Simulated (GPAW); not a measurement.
## A GW run on CsI (honeycomb monolayer) in GPAW, with inputs changed

What do changed inputs do to GW on CsI (honeycomb monolayer)?

Program: GPAW 26.7.0. Level of theory: LDA and many-body steps on it, plane waves. Results are calculated unless marked as measured.

## (1) Set-up

The cell holds 2 atoms: 1 Cs and 1 I. Its edges and angles: a = 6.186 Å, b = 6.186 Å, c = 11.400 Å, α = 90.0°, β = 90.0°, γ = 120.0°. Vacuum lies along c.

As a file:

```cif
data_structure
_symmetry_space_group_name_H-M 'P 1'
_symmetry_Int_Tables_number 1
_cell_length_a 6.1857
_cell_length_b 6.1857
_cell_length_c 11.4000
_cell_angle_alpha 90.000
_cell_angle_beta 90.000
_cell_angle_gamma 120.000
_cell_volume 377.76
loop_
_atom_site_label
_atom_site_type_symbol
_atom_site_fract_x
_atom_site_fract_y
_atom_site_fract_z
_atom_site_occupancy
Cs1 Cs 0.33333 0.66667 0.49882 1
I2 I 0.66667 0.33333 0.50116 1
```

The structure was relaxed with LDA. The runs that relaxed it are not among those shown. Spin-orbit coupling is left out unless a step names it.

## (2) Base

This step: GPAW 26.7.0; G0W0 on LDA, plane waves, PAW.

Now the one-shot GW correction: screening in the RPA, then the self-energy of the levels asked for.

Contents of run.py:

```python
import json
import numpy as np
from gpaw.mpi import world
from gpaw.response.g0w0 import G0W0

gw = G0W0('full.gpw',
    filename='gw',
    kpts=[0, 2],
    bands=(6, 10),
    ecut=18,
    nbands=65,
    truncation='2D',
    integrate_gamma='sphere',
    q0_correction=True,
    frequencies={'type': 'nonlinear', 'domega0': 0.15, 'omega2': 15.0},
    eta=0.1,
    nblocksmax=True)
gw.calculate()
res = {mode: {k: v for k, v in r.items() if k != 'sigma_eskwn'}
       for mode, r in gw.all_results.items()}

if world.rank == 0:
    with open('result.json', 'w') as f:
        json.dump(res, f, default=lambda x: x.tolist())
```

Run with:

```
mpirun -n 4 gpaw python run.py
```

Numbers of over 12 decimals in the logs are rounded to 6 here.

Log:

```text
Using integrator: PointIntegrator
NonLinearFrequencyDescriptor(from 0.000 to 39.532 eV, 127 points)
Nonperiodic BCs:  [False False  True]
Using integrator: PointIntegrator
NonLinearFrequencyDescriptor(from 0.000 to 39.532 eV, 127 points)
Nonperiodic BCs:  [False False  True]
Applying analytical 2D correction to W:
    Evaluating Gamma point contribution to W on a 23x23x1 grid
  ___  _ _ _
 |   || | | |
 | | || | | |
 |__ ||_____|
 |___|

BZ k-points: Symmetries present (total): 6

  [... matrices ...]
9 k-points: 3 x 3 x 1 Monkhorst-Pack grid
3 k-points in the irreducible part of the Brillouin zone
       k-points in crystal coordinates                weights
   0:     0.00000000    0.00000000    0.00000000          1/9
   1:     0.33333333    0.00000000    0.00000000          6/9
   2:     0.33333333    0.33333333    0.00000000          2/9

Distributing spins, k-points and bands (1 x 2 x 4) over 1 process
Number of blocks: 4

Quasi particle states:
k-points (IBZ indices): [0, 2]
Band range: (6, 10)
  [... matrices ...]
Computational parameters:
Plane wave cut-off: 18 eV
Number of bands: 65
Coulomb cutoff: 2D
Broadening: 0.1 eV

fxc modes: GW
Kernel: RPA
Using full-frequency real axis integration
Summing all q:

Calculating screened Coulomb potential
2D Coulomb truncation
NonLinearFrequencyDescriptor(from 0.000 to 39.532 eV, 127 points)
Removing empty qpoint cache files...

Calculating chi0 body with:
    Ground state adapter containing:
    Number of spins: 1
    Number of kpoints: 9
    Number of irreducible kpoints: 3
    Number of completely occupied states: 8
    Number of partially occupied states: 8
    Occupied states memory: 7.0 M / cpu

    Linear response parametrization:
    q_c: [0.0, 0.0, 0.0]
    Number of frequency points: 127
    Planewave cutoff: 18.0
    Number of bands: 65
    Number of planewaves: 67
    Broadening (eta): 0.1
    comm.size: 4
    kncomm.size: 1
    blockcomm.size: 4

    Memory estimate of potentially large arrays:
        chi0_wGG: 2.174770 M / cpu
Integrating chi0 body.

Symmetries of q_c:
    Direct symmetries (Uq -> q): 6
    Indirect symmetries (TUq -> q): 6
In total 12 allowed symmetries.

  [... matrices ...]
3 groups of equivalent kpoints. 66.666667% reduction.

Integral kind: spectral function
Integrating chi0 head and wings.

Symmetries of q_c:
    Direct symmetries (Uq -> q): 6
    Indirect symmetries (TUq -> q): 6
In total 12 allowed symmetries.

  [... matrices ...]
3 groups of equivalent kpoints. 66.666667% reduction.

Integral kind: spectral function wings

Calculating chi0 body with:
    Ground state adapter containing:
    Number of spins: 1
    Number of kpoints: 9
    Number of irreducible kpoints: 3
    Number of completely occupied states: 8
    Number of partially occupied states: 8
    Occupied states memory: 7.0 M / cpu

[... the further q-points ...]

Results:
f:      Occupation numbers
eps:     KS-eigenvalues [eV]
vxc:     KS vxc [eV]
exx:     Exact exchange [eV]
sigma:   Self-energies [eV]
dsigma:  Self-energy derivatives
Z:       Renormalization factors
qp:      QP-energies [eV]

k-point 0 (0): (0.000, 0.000, 0.000)                GW
band       f     eps     vxc     exx   sigma  dsigma       Z      qp
                                                                   GW
   6   1.000  -3.920 -13.540 -16.548   1.370  -0.207   0.828  -5.277
   7   1.000  -3.693 -13.139 -16.259   1.302  -0.159   0.863  -5.263
   8   0.000   0.257  -4.583  -1.859  -1.285  -0.090   0.918   1.577
   9   0.000   1.811  -4.337  -1.877  -1.098  -0.097   0.911   3.053

k-point 1 (2): (0.333, 0.333, 0.000)                GW
band       f     eps     vxc     exx   sigma  dsigma       Z      qp
                                                                   GW
   6   1.000  -3.743 -13.024 -16.151   1.297  -0.225   0.816  -5.237
   7   1.000  -3.645 -14.135 -17.077   1.381  -0.170   0.855  -4.979
   8   0.000   1.260  -6.336  -2.918  -1.404  -0.132   0.884   3.040
   9   0.000   1.637  -5.678  -2.392  -1.348  -0.126   0.888   3.358
```

Wall time 11 s (4 MPI ranks of Arm Neoverse V1, shared host); peak memory 1.4 GiB.

Numbers from this step:

| Item | Value |
| --- | --- |
| G0W0 gap on the points computed | 6.556 eV |
| least direct G0W0 gap on the computed points | 6.840 eV |
| Z at the valence top | 0.8548 |
| Z at the conduction bottom | 0.9178 |
| starting gap on the mesh | 3.902 eV |
| k of the valence top | 0.3333, 0.3333, 0 |
| k of the conduction bottom | 0, 0, 0 |

The gap on the mesh goes from 3.90 eV to 6.56 eV, a correction of +2.65 eV.

## (3) Point outside the list

run.py: that of step 2 with these lines changed.

```diff
@@ -7,6 +7,6 @@
     filename='gw',
-    kpts=[0, 2],
+    kpts=[8],
     bands=(6, 10),
-    ecut=18,
-    nbands=65,
+    ecut=24,
+    nbands=100,
     truncation='2D',
```

Run with:

```
mpirun -n 4 gpaw python run.py
```

Log:

```text
Using integrator: PointIntegrator
NonLinearFrequencyDescriptor(from 0.000 to 46.717 eV, 137 points)
Nonperiodic BCs:  [False False  True]
Using integrator: PointIntegrator
NonLinearFrequencyDescriptor(from 0.000 to 46.717 eV, 137 points)
Nonperiodic BCs:  [False False  True]
Applying analytical 2D correction to W:
    Evaluating Gamma point contribution to W on a 23x23x1 grid
  ___  _ _ _
 |   || | | |
 | | || | | |
 |__ ||_____|
 |___|

--- the script ended with ---
IndexError: index 8 is out of bounds for axis 0 with size 3
```

Wall time 13 s (4 MPI ranks); peak memory 0.77 GiB.

The run stopped with an error after 13 s.

The program's words: IndexError: index 8 is out of bounds for axis 0 with size 3

The fault put into this input: point outside the list.

## (4) The runs together

Times are wall times on 4 MPI ranks of Arm Neoverse V1, shared host, good to a factor of about two.

| run | mesh | bands | screening cutoff (eV) | DFT gap (eV) | gap on the mesh (eV) | direct (eV) | time |
| --- | --- | --- | --- | --- | --- | --- | --- |
| base | 3×3×1 | 65 | 18 | 3.902 | 6.556 | 6.840 | 11 s |

## (5) What came out

```
base         : 6.556 eV
known limits : not at the basis limit; no spin-orbit coupling
```

**Reading.** Bands and cutoff are finite, so the gap is not at the basis limit. The miss can reach some tenths of an eV and take either sign; the mesh is an error of its own. These stock PAW sets were not made for GW; the filled d or f shell of I lies in the frozen core, which bears on start and correction. In the G0W0 run levels were corrected at 2 k points alone, so a gap called «on the mesh» is the least over those, and an edge elsewhere would be missed. Mesh or cutoff lie under what a gap needs, so these runs test behaviour and cost; their gaps are not to be quoted. The many-body steps are scalar-relativistic: spin-orbit coupling is not in them.

[Paths, hosts, dates, memory and timing lines, banners, echoed tables and standing remarks are left out of the program output.]

[Logs are printed without paths, hosts, clocks, repeated set-up lines and the standing remarks that a program may print on its own settings, such as how far it seeks lower states.]

[Runs of the session that timed out or met a known fault of the program may be left out.]

[Hosts, paths, dates, database ids (printed as entryN), source tags and the programs' standing remarks are cut or masked in the printed files.]
